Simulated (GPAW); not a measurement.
# Calculated records

Screening of a field by MoSi2N4 monolayer. The cell holds 7 atoms: 4 N, 2 Si and 1 Mo. Cell: a = 2.874 Å, b = 2.874 Å, c = 21.133 Å, α = 90.0°, β = 90.0°, γ = 120.0°. Vacuum lies along c. The calculation used GPAW, PAW setups; slab in vacuum (and 2 further levels or steps) in GPAW 26.7.0, with mode pw, cutoff 500 eV, PBE, k mesh (12, 12), fermi-dirac smearing, smearing width 0.05 eV, nbands 200, dipole on, probe 4.8 Å, vac 7 Å in one of its runs. The work function, upper and lower face (Fermi level placed in the gap by the smearing) is 4.455 and 4.464 eV, the ionisation energy from the upper face (highest filled level on the mesh) is 5.63 eV and the electron affinity from the upper face (lowest empty Kohn-Sham level on the mesh) is 3.46 eV. The dipole along the normal is 3.5e-4 e Å and the induced dipole per field is 0.315 e Å per V/Å. The out-of-plane polarisability per area, α/(ε0 A) is 7.96 Å. It took 9 runs, 34 min in all on 1 thread of Arm Neoverse V2, shared host (the runs of this entry). The field induces 0.315 e Å per V/Å, a polarisable thickness α/(ε0 A) of 7.96 Å beside 7.13 Å between the outermost nuclei. A perfect conductor would give the distance between its two image planes; a dielectric of thickness t gives t(1 - 1/ε). The levels nearest the Fermi level on the mesh lie 2.17 eV apart, so the slab is gapped there: the smearing puts the Fermi level inside the gap, and from either face the ionisation energy is the work function plus 1.2 eV. Both are Kohn-Sham levels on the mesh, and semilocal gaps are too small, so the affinity tends to come out too large and the ionisation energy too small. The layer's cell and atoms come from the relaxation; spin-orbit coupling and temperature are left out.

```xyz
7
Lattice="2.8740 0.0000 0.0000 -1.4370 2.4890 0.0000 0.0000 0.0000 21.1333" Properties=species:S:1:pos:R:3
N     0.0000    0.0000    7.0000
Si    0.0000    1.6593    7.5425
N     0.0000    1.6593    9.3049
Mo    0.0000    0.0000   10.5667
N     0.0000    1.6593   11.8285
Si    0.0000    1.6593   13.5908
N     0.0000    0.0000   14.1333
```

[Logs are printed without paths, hosts, clocks, repeated set-up lines and the standing remarks that a program may print on its own settings, such as how far it seeks lower states.]

[Hosts, paths, dates, database ids (printed as entryN), source tags and the programs' standing remarks are cut or masked in the printed files.]
